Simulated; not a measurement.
## Y2N monolayer: vibrational entropy S against temperature, fitted and tested on a withheld row

System: Y2N monolayer, 1 N and 2 Y in the cell. Cell as run: a = 3.368, b = 3.368, c = 28.600 Å, angles 90.0, 90.0, 120.0°, 3 atoms. From the study “Lattice dynamics of Y2N monolayer”.

Method: DFT LDA, scalar-relativistic, plane waves, PAW. Settings shared by all rows: cutoff 420 eV, 18×18×1 k-mesh, 6×6×1 q-mesh, Methfessel-Paxton occupations, smearing width 0.15 eV. Values taken over the cell's volume include its vacuum. The program's warnings: eigensolver not converged and symmetry narrowed by fft grid. The phonon runs are without spin polarisation, although the cell has an odd electron count. In a sheet or slab the interpolated bending branch near Γ is rough, since the rotational sum rule isn't imposed. A phonon run warned that its eigensolver left some bands unconverged in a pass. The starting cell was built on a prototype and not taken from a measurement. These are harmonic frequencies at zero temperature: anharmonic shifts, linewidths and thermal expansion are left out.

Harmonic thermodynamic functions per atom, from the density of states. Interpolated from a 6×6×1 q mesh.

Results; the value marked ? is withheld:

| temperature (K) | vibrational entropy S (J/mol-atom/K) |
| --- | --- |
| 0 | 0.00 |
| 100 | 8.49 |
| 200 | 19.51 |
| 300 | 27.90 |
| 400 | 34.39 |
| 500 | ? |
| 600 | 43.98 |
| 700 | 47.72 |
| 800 | 50.97 |
| 900 | 53.86 |
| 1000 | 56.45 |

**Question.** Fit the rows given and predict the vibrational entropy S at temperature = 500 K.

**Law.** At high temperature the harmonic entropy is S = 3R [ln(T/θ₀) + 1] + b/T², with kθ₀ the geometric mean of ħω, so S − 3R ln T is a straight line in 1/T² (3R = 24.943 J/(mol K), T in K). Only rows from 300 K up are used. In symbols, S − 3R ln T = c0 + c1 (10⁴/T²), with vibrational entropy S in J/mol-atom/K.

**Fit.** Least squares on 7 rows: the means are 0.0371096 for 10⁴/T² and -115.447 for S − 3R ln T; the sums about the means are Sxx = 0.00829651 and Sxy = 0.121697. So c1 = Sxy/Sxx = 14.6684 and c0 = -115.447 − c1 × 0.0371096 = -115.992.

| temperature (K) | 10⁴/T² | S − 3R ln T | computed | fit | computed − fit |
| --- | --- | --- | --- | --- | --- |
| 300 | 0.11111 | -114.3717 | 27.90 | 27.910 | -0.010 |
| 400 | 0.0625 | -115.0575 | 34.39 | 34.372 | 0.018 |
| 600 | 0.027778 | -115.5812 | 43.98 | 43.977 | 0.003 |
| 700 | 0.020408 | -115.6862 | 47.72 | 47.714 | 0.006 |
| 800 | 0.015625 | -115.7669 | 50.97 | 50.974 | -0.004 |
| 900 | 0.012346 | -115.8149 | 53.86 | 53.864 | -0.004 |
| 1000 | 0.01 | -115.8529 | 56.45 | 56.458 | -0.008 |

The intercept is 3R (1 − ln θ₀), so θ₀ = exp(1 − c0/3R) = 284 K, or 198 cm⁻¹.

**Prediction.** At temperature = 500 K, 10⁴/T² = 0.04, the fit gives S − 3R ln T = -115.4053, so the law predicts 39.608 J/mol-atom/K. The computed value is 39.62 J/mol-atom/K, 0.012 above the prediction (under 0.1 % of it). The row lies between fitted rows, so this is an interpolation.

Cost of the run (DFPT phonons, LDA, Y2N, 3 atoms, k-mesh 18×18×1, cutoff 420 eV, q-mesh 6×6×1): 12 min of wall time on 8 threads of Arm Neoverse V2, shared host.

[Hosts, paths, dates, database ids (printed as entryN), source tags and the programs' standing remarks are cut or masked in the printed files.]
